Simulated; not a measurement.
# Simulated STM of Pd(110)-(2x1)-La surface alloy

Aim: Tersoff-Hamann images and vacuum spectra of Pd(110)-(2x1)-La surface alloy.

Method: plane-wave DFT, PBE, built-in PAW, in the first sound run; inputs show where later runs differ.

## Step 1: The structure

The cell holds 10 atoms: 9 Pd and 1 La. Its edges and angles: a = 3.890 Å, b = 5.501 Å, c = 23.889 Å, α = 90.0°, β = 90.0°, γ = 90.0°. Vacuum lies along c.

## Step 2: Relaxation

The structure is relaxed first, because levels and dipoles at a surface follow the positions of the outer atoms.

Contents of input.yaml:

```yaml
crystal:
  lattice:
    - [3.89, 0.0, 0.0]
    - [0.0, 5.5012907576, 0.0]
    - [0.0, 0.0, 23.8892907576]
  atoms:
    - { symbol: Pd, position: [0.0, 0.0, 0.3558079679] }
    - { symbol: Pd, position: [0.0, 0.5, 0.3558079679] }
    - { symbol: Pd, position: [0.5, 0.25, 0.4133786469] }
    - { symbol: Pd, position: [0.5, 0.75, 0.4133786469] }
    - { symbol: Pd, position: [0.0, 0.0, 0.4709493259] }
    - { symbol: Pd, position: [0.0, 0.5, 0.4709493259] }
    - { symbol: Pd, position: [0.5, 0.25, 0.5285200049] }
    - { symbol: Pd, position: [0.5, 0.75, 0.5285200049] }
    - { symbol: Pd, position: [0.0, 0.0, 0.5860906839] }
    - { symbol: La, position: [0.0, 0.5, 0.6441920321] }
kpoints:
  mp_grid: { grid: [7, 5, 1] }
hamiltonian:
  xc: pbe
scf:
  occupations: { method: fermi_dirac, width: 0.1 }
  convergence: { dr2_threshold: 1.0e-08 }
efield:
  axis: 3
  dipole_correction: true
  ramp_position: 0.97
  ramp_width: 0.06
relax:
  f_tol: 0.015
  max_steps: 90
  constraints: [{ sites: [0, 1, 2, 3] }]
output:
  write_potential: true
  write_density: true
  volumetric_format: npy
```

The run is started by

```
> dft run input.yaml --threads 4 --pin off --max-ram 6144MiB --backend cpu --events-out ev --progress --plain --runs-dir out
```

Numbers of over 12 decimals in the logs are rounded to 6 here.

What it wrote:

```text
Engine: dft, x86_64-unknown-linux-gnu
Pseudopotentials: kind: paw
Pseudopotential: Pd, paw, valence charge 18, recommended cutoff 420 eV (normal), Pd.paw
Pseudopotential: La, paw, valence charge 11, recommended cutoff 420 eV (normal), La.paw
Functional definition: PBE
  parameter kappa = 0.804
  parameter beta = 0.066725
  exchange = pbe_x(kappa = kappa, mu = beta*pi^2/3)
  correlation = pbe_c(beta = beta)
Crystal: 10 atoms, lattice volume = 511.231 Å³
Basis set: ecut = 420 eV, 10013 PW (Γ), exchange–correlation on 54×80×320 points (8 copies of the dense FFT grid, shifted against one another)
Bands: 104, of which v1, the nominal top of the filled ones, is band 87 counted from 1 (86 counted from 0)
Symmetry: 4 space group operations
Space group: Pmm2 (ITA 25), of the structure as read, at distance tolerance 8.0e-5 Å
k-points: 12 of 35
Non-local potential: Pd, projectors of the file, l = 0: 2, l = 1: 2, l = 2: 2, l = 3: 1
Non-local potential: La, projectors of the file, l = 0: 3, l = 1: 2, l = 2: 2, l = 3: 3
PAW form: soft (Blöchl's): semilocal exchange-correlation on the pseudo side does not see the compensation charge
PAW one-centre angular grid: Pd, 590 points (default); XC on 64 Gauss nodes
PAW one-centre angular grid: La, 590 points (default); XC on 64 Gauss nodes
Initial density: superposition of atomic densities (neutral atoms: chi_scale 0, normalization atom), corrected by the library's trained network
Initial wavefunctions: pseudopotential atomic-orbital guess
Functional: x = pbe(κ = 0.804, μ = 0.219515), c = pbe(β = 0.066725)
SCF iter   1: F=—  HF=-69003.341503 eV  |F-HF|=—  |Δ(HF+E_count)|=         —  Δρ=7.86e-3  dr2=4.73e0  ethr=1.77e-3  p=0.294 e·Å  D=1.04e-1 V/Å  ΔV_dip=-2.48 eV  dr2_dipole=1.89e0  V_vac-E_F(+/−)=2.24/4.73 eV  ⟨swp⟩=7.5  Hψ=4969  notcnv=0
efield: sawtooth ramp at fractional position 0.9700 (set: `efield.ramp_position`, or a place that a band, a saddle search or an elastic batch's reference lends), width 0.0600; the density the first Hamiltonian is built on has a dipole p = 0.294 e·Å; the dipole correction subtracts the counter field D = 1.04e-1 V/Å, which shifts the + side's vacuum level by -2.48 eV against the − side's; the planar-averaged density in the ramp window peaks in size at 3.5e-6 e/Å³
preconditioner: auto → LDOS  [metal: Δε(μ)=0.003 eV  Ē_g=4.357 eV  σ=0.100 eV  W_gap=0.01  n_scr=108 (ndim 8)  ℏωp=16.3 eV  f_vac=0.592  D(μ)=19.24/eV (n_scr^D=152)  β→1.0]
SCF iter   2: F=—  HF=-69003.285578 eV  |F-HF|=—  |Δ(HF+E_count)|=   5.59e-2  Δρ=3.75e-3  dr2=1.76e-1  ethr=1.77e-3  p=0.288 e·Å  D=1.02e-1 V/Å  ΔV_dip=-2.43 eV  dr2_dipole=5.34e-2  V_vac-E_F(+/−)=2.42/4.85 eV  ⟨swp⟩=2.1  Hψ=1523  notcnv=0
SCF iter   3: F=—  HF=-69003.284120 eV  |F-HF|=—  |Δ(HF+E_count)|=   1.46e-3  Δρ=2.11e-3  dr2=9.95e-2  ethr=1.02e-4  p=0.276 e·Å  D=9.78e-2 V/Å  ΔV_dip=-2.34 eV  dr2_dipole=8.60e-3  V_vac-E_F(+/−)=2.46/4.79 eV  ⟨swp⟩=2.0  Hψ=2019  notcnv=0
SCF iter   4: F=—  HF=-69003.274345 eV  |F-HF|=—  |Δ(HF+E_count)|=   9.78e-3  Δρ=9.80e-4  dr2=8.33e-3  ethr=5.75e-5  p=0.280 e·Å  D=9.92e-2 V/Å  ΔV_dip=-2.37 eV  dr2_dipole=6.98e-4  V_vac-E_F(+/−)=2.47/4.84 eV  ⟨swp⟩=2.2  Hψ=1957  notcnv=0
SCF iter   5: F=—  HF=-69003.273638 eV  |F-HF|=—  |Δ(HF+E_count)|=   7.07e-4  Δρ=3.70e-4  dr2=2.29e-3  ethr=4.82e-6  p=0.279 e·Å  D=9.88e-2 V/Å  ΔV_dip=-2.36 eV  dr2_dipole=1.36e-6  V_vac-E_F(+/−)=2.48/4.84 eV  ⟨swp⟩=2.1  Hψ=1764  notcnv=0
SCF iter   6: F=—  HF=-69003.273604 eV  |F-HF|=—  |Δ(HF+E_count)|=   3.37e-5  Δρ=1.53e-4  dr2=5.63e-4  ethr=1.33e-6  p=0.279 e·Å  D=9.87e-2 V/Å  ΔV_dip=-2.36 eV  dr2_dipole=1.93e-4  V_vac-E_F(+/−)=2.48/4.84 eV  ⟨swp⟩=1.8  Hψ=1526  notcnv=0
SCF iter   7: F=—  HF=-69003.273597 eV  |F-HF|=—  |Δ(HF+E_count)|=   7.36e-6  Δρ=5.69e-5  dr2=3.98e-5  ethr=3.25e-7  p=0.279 e·Å  D=9.87e-2 V/Å  ΔV_dip=-2.36 eV  dr2_dipole=1.01e-5  V_vac-E_F(+/−)=2.49/4.84 eV  ⟨swp⟩=1.2  Hψ=1293  notcnv=0
SCF iter   8: F=—  HF=-69003.273709 eV  |F-HF|=—  |Δ(HF+E_count)|=   1.12e-4  Δρ=2.21e-5  dr2=3.55e-6  ethr=2.30e-8  p=0.279 e·Å  D=9.87e-2 V/Å  ΔV_dip=-2.36 eV  dr2_dipole=4.65e-9  V_vac-E_F(+/−)=2.48/4.84 eV  ⟨swp⟩=2.1  Hψ=1744  notcnv=0
SCF iter   9: F=—  HF=-69003.273238 eV  |F-HF|=—  |Δ(HF+E_count)|=   4.72e-4  Δρ=1.09e-5  dr2=2.23e-6  ethr=2.05e-9  p=0.279 e·Å  D=9.87e-2 V/Å  ΔV_dip=-2.36 eV  dr2_dipole=4.96e-7  V_vac-E_F(+/−)=2.49/4.84 eV  ⟨swp⟩=2.0  Hψ=1869  notcnv=0
SCF iter  10: F=—  HF=-69003.273238 eV  |F-HF|=—  |Δ(HF+E_count)|=   9.67e-8  Δρ=4.88e-6  dr2=2.32e-7  ethr=1.29e-9  p=0.279 e·Å  D=9.86e-2 V/Å  ΔV_dip=-2.36 eV  dr2_dipole=4.40e-9  V_vac-E_F(+/−)=2.49/4.84 eV  ⟨swp⟩=1.1  Hψ=1249  notcnv=0
SCF iter  11: F=—  HF=-69003.273238 eV  |F-HF|=—  |Δ(HF+E_count)|=   5.69e-8  Δρ=2.11e-6  dr2=3.92e-8  ethr=1.34e-10  p=0.279 e·Å  D=9.86e-2 V/Å  ΔV_dip=-2.36 eV  dr2_dipole=9.92e-11  V_vac-E_F(+/−)=2.49/4.84 eV  ⟨swp⟩=2.0  Hψ=1797  notcnv=0
SCF iter  12: F=—  HF=-69003.273238 eV  |F-HF|=—  |Δ(HF+E_count)|=   3.92e-8  Δρ=8.88e-7  dr2=1.34e-8  ethr=5.78e-12  p=0.279 e·Å  D=9.86e-2 V/Å  ΔV_dip=-2.36 eV  dr2_dipole=5.12e-10  V_vac-E_F(+/−)=2.49/4.84 eV  ⟨swp⟩=9.0  Hψ=8106  notcnv=0
SCF iter  13: F=-69003.273238 eV  HF=-69003.273238 eV  |F-HF|=2.01e-9  |Δ(HF+E_count)|=   6.72e-9  Δρ=5.21e-7  dr2=2.31e-9  ethr=5.78e-12  p=0.279 e·Å  D=9.86e-2 V/Å  ΔV_dip=-2.36 eV  dr2_dipole=7.65e-14  V_vac-E_F(+/−)=2.49/4.84 eV  ⟨swp⟩=8.0  Hψ=7376  notcnv=0
SCF 1 converged in 13 iterations: F = -69003.273238 eV  dr2 = 2.31e-9
  greatest PAW one-centre occupation: 0.999 electrons in one spin orbital (limit 2), on the Pd atom at site 1 (counted from 0), in its partial waves of l = 0
relax step   1: F+E_penalty+E_count = -69003.27323786 eV  Δ(F+E_penalty+E_count) = +0.000e0 eV  max|allowed force component| = 2.215e0 eV/Å  Δτ_max = 0.0000 Å  (13 SCF iters, accepted)
Initial density: handed on by an earlier stage of this run
Initial wavefunctions: those handed on with the density
iter 1 solved again at ethr=2.06e-4 eV; its pass at ethr=3.10e-3 eV (dr2=3.57e-1 eV) is discarded
SCF iter   1: F=—  HF=-69003.965704 eV  |F-HF|=—  |Δ(HF+E_count)|=         —  Δρ=5.42e-3  dr2=3.60e-1  ethr=2.06e-4  p=0.279 e·Å  D=9.86e-2 V/Å  ΔV_dip=-2.36 eV  dr2_dipole=3.95e-2  V_vac-E_F(+/−)=2.50/4.86 eV  ⟨swp⟩=1.5  Hψ=4494  notcnv=0
[...]
relax step   4: F+E_penalty+E_count = -69004.81920887 eV  Δ(F+E_penalty+E_count) = -3.853e-1 eV  max|allowed force component| = 1.326e0 eV/Å  Δτ_max = 0.1972 Å  (11 SCF iters, accepted)
[...]
relax step   5: F+E_penalty+E_count = -69004.99919605 eV  Δ(F+E_penalty+E_count) = -1.800e-1 eV  max|allowed force component| = 7.886e-1 eV/Å  Δτ_max = 0.2000 Å  (12 SCF iters, accepted)
[...]
relax step   6: F+E_penalty+E_count = -69005.06562810 eV  Δ(F+E_penalty+E_count) = -6.643e-2 eV  max|allowed force component| = 2.374e-1 eV/Å  Δτ_max = 0.1907 Å  (12 SCF iters, accepted)
[...]
relax step   7: F+E_penalty+E_count = -69005.07278490 eV  Δ(F+E_penalty+E_count) = -7.157e-3 eV  max|allowed force component| = 7.632e-2 eV/Å  Δτ_max = 0.0285 Å  (10 SCF iters, accepted)
SCF iter   1: F=—  HF=-69005.074137 eV  |F-HF|=—  |Δ(HF+E_count)|=         —  Δρ=3.58e-4  dr2=2.01e-3  ethr=1.16e-5  p=0.267 e·Å  D=9.43e-2 V/Å  ΔV_dip=-2.25 eV  dr2_dipole=1.43e-4  V_vac-E_F(+/−)=2.61/4.86 eV  ⟨swp⟩=2.7  Hψ=2361  notcnv=0  defer=1
efield: sawtooth ramp at fractional position 0.9700 (set: `efield.ramp_position`, or a place that a band, a saddle search or an elastic batch's reference lends), width 0.0600; the density the first Hamiltonian is built on has a dipole p = 0.267 e·Å; the dipole correction subtracts the counter field D = 9.43e-2 V/Å, which shifts the + side's vacuum level by -2.25 eV against the − side's; the planar-averaged density in the ramp window peaks in size at 8.9e-7 e/Å³
preconditioner: auto → LDOS  [metal: Δε(μ)=0.032 eV  Ē_g=5.307 eV  σ=0.100 eV  W_gap=0.08  n_scr=108 (ndim 8)  ℏωp=16.3 eV  f_vac=0.623  D(μ)=13.92/eV (n_scr^D=96)  β→1.0]
SCF iter   2: F=—  HF=-69005.074081 eV  |F-HF|=—  |Δ(HF+E_count)|=   5.53e-5  Δρ=2.95e-4  dr2=9.70e-4  ethr=1.16e-6  p=0.266 e·Å  D=9.43e-2 V/Å  ΔV_dip=-2.25 eV  dr2_dipole=2.05e-7  V_vac-E_F(+/−)=2.60/4.86 eV  ⟨swp⟩=2.0  Hψ=2067  notcnv=0  defer=1
SCF iter   3: F=—  HF=-69005.073967 eV  |F-HF|=—  |Δ(HF+E_count)|=   1.14e-4  Δρ=1.21e-4  dr2=3.09e-4  ethr=5.61e-7  p=0.266 e·Å  D=9.41e-2 V/Å  ΔV_dip=-2.25 eV  dr2_dipole=4.56e-5  V_vac-E_F(+/−)=2.61/4.86 eV  ⟨swp⟩=2.2  Hψ=1860  notcnv=0  defer=1
SCF iter   4: F=—  HF=-69005.073951 eV  |F-HF|=—  |Δ(HF+E_count)|=   1.63e-5  Δρ=5.07e-5  dr2=4.68e-5  ethr=1.78e-7  p=0.266 e·Å  D=9.40e-2 V/Å  ΔV_dip=-2.25 eV  dr2_dipole=6.42e-6  V_vac-E_F(+/−)=2.61/4.86 eV  ⟨swp⟩=2.1  Hψ=1673  notcnv=0  defer=1
SCF iter   5: F=—  HF=-69005.073955 eV  |F-HF|=—  |Δ(HF+E_count)|=   3.62e-6  Δρ=2.02e-5  dr2=7.25e-6  ethr=2.71e-8  p=0.265 e·Å  D=9.39e-2 V/Å  ΔV_dip=-2.24 eV  dr2_dipole=1.36e-6  V_vac-E_F(+/−)=2.61/4.86 eV  ⟨swp⟩=2.0  Hψ=1755  notcnv=0  defer=1
SCF iter   6: F=—  HF=-69005.073484 eV  |F-HF|=—  |Δ(HF+E_count)|=   4.71e-4  Δρ=8.43e-6  dr2=6.85e-7  ethr=4.19e-9  p=0.265 e·Å  D=9.39e-2 V/Å  ΔV_dip=-2.24 eV  dr2_dipole=1.01e-8  V_vac-E_F(+/−)=2.61/4.86 eV  ⟨swp⟩=2.0  Hψ=1658  notcnv=0  defer=1
SCF iter   7: F=—  HF=-69005.073484 eV  |F-HF|=—  |Δ(HF+E_count)|=   3.43e-7  Δρ=4.41e-6  dr2=2.11e-7  ethr=3.96e-10  p=0.265 e·Å  D=9.39e-2 V/Å  ΔV_dip=-2.24 eV  dr2_dipole=3.16e-9  V_vac-E_F(+/−)=2.61/4.86 eV  ⟨swp⟩=2.1  Hψ=1760  notcnv=0  defer=1
SCF iter   8: F=—  HF=-69005.073484 eV  |F-HF|=—  |Δ(HF+E_count)|=   1.37e-7  Δρ=1.88e-6  dr2=4.35e-8  ethr=1.22e-10  p=0.265 e·Å  D=9.38e-2 V/Å  ΔV_dip=-2.24 eV  dr2_dipole=3.78e-9  V_vac-E_F(+/−)=2.61/4.86 eV  ⟨swp⟩=1.5  Hψ=1323  notcnv=0  defer=1
SCF iter   9: F=-69005.073484 eV  HF=-69005.073484 eV  |F-HF|=1.21e-8  |Δ(HF+E_count)|=   4.52e-8  Δρ=5.00e-7  dr2=2.80e-9  ethr=5.78e-12  p=0.265 e·Å  D=9.38e-2 V/Å  ΔV_dip=-2.24 eV  dr2_dipole=3.97e-10  V_vac-E_F(+/−)=2.61/4.86 eV  ⟨swp⟩=9.2  Hψ=8340  notcnv=0
SCF 8 converged in 9 iterations: F = -69005.073484 eV  dr2 = 2.80e-9
relax step   8: F+E_penalty+E_count = -69005.07348447 eV  Δ(F+E_penalty+E_count) = -6.996e-4 eV  max|allowed force component| = 5.954e-3 eV/Å  Δτ_max = 0.0157 Å  (9 SCF iters, accepted)
NSCF: frozen V_eff on 12 k-points
the band table was solved once a step of the walk had ended and its energy, with any forces and stress, was formed, with the checks that follow a solve (5412 applications of the Hamiltonian). They found nothing against the state; the energy, forces and stress were not computed again (output.eigenvalues in the input reference)
WARN: The output density's exchange-correlation potential varies sharply where the density is thin. Do not read a vacuum level from v_tot or v_xc, or from such a field of the output density. On a cell that repeats whose density bears no net charge and no dipole along the vacuum's axis use v_es (v_loc + v_h of the components); under efield.dipole_correction with no amplitude use v_es + v_field, which holds any externa [...]
SCF converged after 9 iterations
Free energy (F): -69005.073484 eV
Harris-Foulkes:  -69005.073484 eV  (|F-HF|=1.21e-8)
Internal energy: -69004.625854 eV  (E = F + TS)
E sigma→0 (E₀):  -69004.849669 eV
Entropy (-TS):   -0.447631 eV (-44.763 meV/atom)
Fermi energy:    3.469423 eV
Dipole field:    D = 0.093862 V/Å  (p = 0.265182 e·Å, saw-weighted, corrected)
Work function:   Φ+ = 2.6137 eV   Φ− = 4.8560 eV
Levels:          The Fermi level and band energies are counted from a zero that moves with the ramp; work functions are not
--- Per-component energies (eV) ---
  E_band       = -3973.691039
  E_kinetic    = 4822.999962
  E_local      = -269508.937184  (includes V_loc(G=0)·N_el)
  E_nonlocal   = 2054.872167
  E_hartree    = 131865.356231
  E_xc         = -1654.512540
  E_vxc        = -2047.811805  (∫ρ·V_xc dr)
  E_paw        = -39174.117369  (= ΣΔE_a)
  E_vpaw       = -3037.225524  (= ΣTr[D̂ρ^β])
  E_aug_tail   = 0.001955  (compensation charges beyond the density's cutoff)
  E_efield     = 0.012445  (sawtooth field / dipole correction)
  E_vefield    = 11.697627  (∫n·V_field dr)
  E_ewald      = 102589.698480
  E_smearing   = -0.447631  (= −TS)
  E_closure    = 0.000000  (closes the sum)
  Σ components = -69005.073484   (vs F -69005.073484, Δ=0.00e0)
--- Forces (eV/Å), atoms counted from 1 ---
  atom   1  Pd     0.00000000    -0.00000000     0.20068956
  atom   2  Pd    -0.00000000     0.00000000     0.15582001
  atom   3  Pd    -0.00000000     0.04701582    -0.18298160
  atom   4  Pd     0.00000000    -0.04701582    -0.18298160
  atom   5  Pd     0.00000000    -0.00000000    -0.00484331
  atom   6  Pd    -0.00000000     0.00000000    -0.00590164
  atom   7  Pd    -0.00000000    -0.00428679     0.00595420
  atom   8  Pd     0.00000000     0.00428679     0.00595420
  atom   9  Pd     0.00000000     0.00000000     0.00236584
  atom  10  La     0.00000000    -0.00000000     0.00590834
  max |Σ_I F_I| component: 1.60e-5 eV/Å
--- Band table (eV; the first three rows and the last of 12) ---
  k-point 0: bands = [... 83 lower, 3.1997, 3.3757, 3.4147, 3.5255, 3.6001, 4.2222, 4.4624, 5.3736, ... 13 higher]
  k-point 1: bands = [... 83 lower, 3.2474, 3.3610, 3.4474, 3.4476, 3.5317, 3.6784, 4.3204, 4.4877, ... 13 higher]
  k-point 2: bands = [... 83 lower, 2.9560, 3.1081, 3.1393, 3.3305, 3.5295, 3.5686, 3.7219, 4.2975, ... 13 higher]
  k-point 11: bands = [... 83 lower, 2.8416, 2.9601, 3.1029, 3.4965, 3.7691, 4.3186, 4.7327, 4.9467, ... 13 higher]
--- Relaxed structure (8 steps of the walk, 8 accepted, 0 SCFs on fresh bases) ---
  F+E_penalty+E_count = -69005.07348447 eV   max|allowed force component| = 5.954e-3 eV/Å
  atoms:
    - { symbol: Pd, position: [0.0, 0.0, 0.355808] }
    - { symbol: Pd, position: [0.0, 0.500000, 0.355808] }
    - { symbol: Pd, position: [0.5, 0.250000, 0.413379] }
    - { symbol: Pd, position: [0.5, 0.750000, 0.413379] }
    - { symbol: Pd, position: [0, 0, 0.472809] }
    - { symbol: Pd, position: [0, 0.500000, 0.473801] }
    - { symbol: Pd, position: [0.5, 0.250742, 0.535109] }
    - { symbol: Pd, position: [0.5, 0.749258, 0.535109] }
    - { symbol: Pd, position: [0, 0, 0.592230] }
    - { symbol: La, position: [0, 0.500000, 0.603681] }
```

Elapsed: 90 s, on 4 threads of Intel Xeon Platinum 8488C (Sapphire Rapids), shared host; peak memory 1.6 GiB.

The steps of the relaxation:

| step | energy less that of the first step (eV) | largest force component (eV/Å) |
| --- | --- | --- |
| 1 | 0.0000 | 2.2151 |
| 2 | -0.6517 | 2.1156 |
| 3 | -1.1607 | 1.8866 |
| 4 | -1.5460 | 1.3261 |
| 5 | -1.7260 | 0.7886 |
| 6 | -1.7924 | 0.2374 |
| 7 | -1.7995 | 0.0763 |
| 8 | -1.8002 | 0.0060 |

Forces are held to the 4 operations that the run works with; a distortion that breaks them can't arise in this run.

The atoms that moved most (Å):

| atom | dx | dy | dz | length |
| --- | --- | --- | --- | --- |
| La10 | 0.000 | 0.000 | -0.968 | 0.968 |
| Pd7 | 0.000 | 0.004 | 0.157 | 0.157 |
| Pd8 | 0.000 | -0.004 | 0.157 | 0.157 |
| Pd9 | 0.000 | 0.000 | 0.147 | 0.147 |
| Pd6 | 0.000 | 0.000 | 0.068 | 0.068 |
| Pd5 | 0.000 | 0.000 | 0.044 | 0.044 |

Final coordinates:

```cif
data_structure
_symmetry_space_group_name_H-M 'P 1'
_symmetry_Int_Tables_number 1
_cell_length_a 3.8900
_cell_length_b 5.5013
_cell_length_c 23.8893
_cell_angle_alpha 90.000
_cell_angle_beta 90.000
_cell_angle_gamma 90.000
_cell_volume 511.23
loop_
_atom_site_label
_atom_site_type_symbol
_atom_site_fract_x
_atom_site_fract_y
_atom_site_fract_z
_atom_site_occupancy
Pd1 Pd 0.00000 0.00000 0.35581 1
Pd2 Pd 0.00000 0.50000 0.35581 1
Pd3 Pd 0.50000 0.25000 0.41338 1
Pd4 Pd 0.50000 0.75000 0.41338 1
Pd5 Pd 0.00000 0.00000 0.47281 1
Pd6 Pd 0.00000 0.50000 0.47380 1
Pd7 Pd 0.50000 0.25074 0.53511 1
Pd8 Pd 0.50000 0.74926 0.53511 1
Pd9 Pd 0.00000 0.00000 0.59223 1
La10 La 0.00000 0.50000 0.60368 1
```

Numbers from this step:

```yaml
energy_at_zero_smearing: -69004.8497 eV
work_function_upper_face: 2.614 eV
work_function_lower_face: 4.856 eV
dipole_along_the_normal: 0.2652 e·Å
step_between_the_vacuum_levels: -2.242 eV
```

The relaxation took 8 steps and lowered the energy by 1.8 eV; the largest force on the free atoms ends at 0.0060 eV/Å.

The work function of the upper face is 2.61 eV.

(Part 1 of 3 ends here.)

[Logs are printed without paths, hosts, clocks, repeated set-up lines and the standing remarks that a program may print on its own settings, such as how far it seeks lower states.]

[Hosts, paths, dates, database ids (printed as entryN), source tags and the programs' standing remarks are cut or masked in the printed files.]
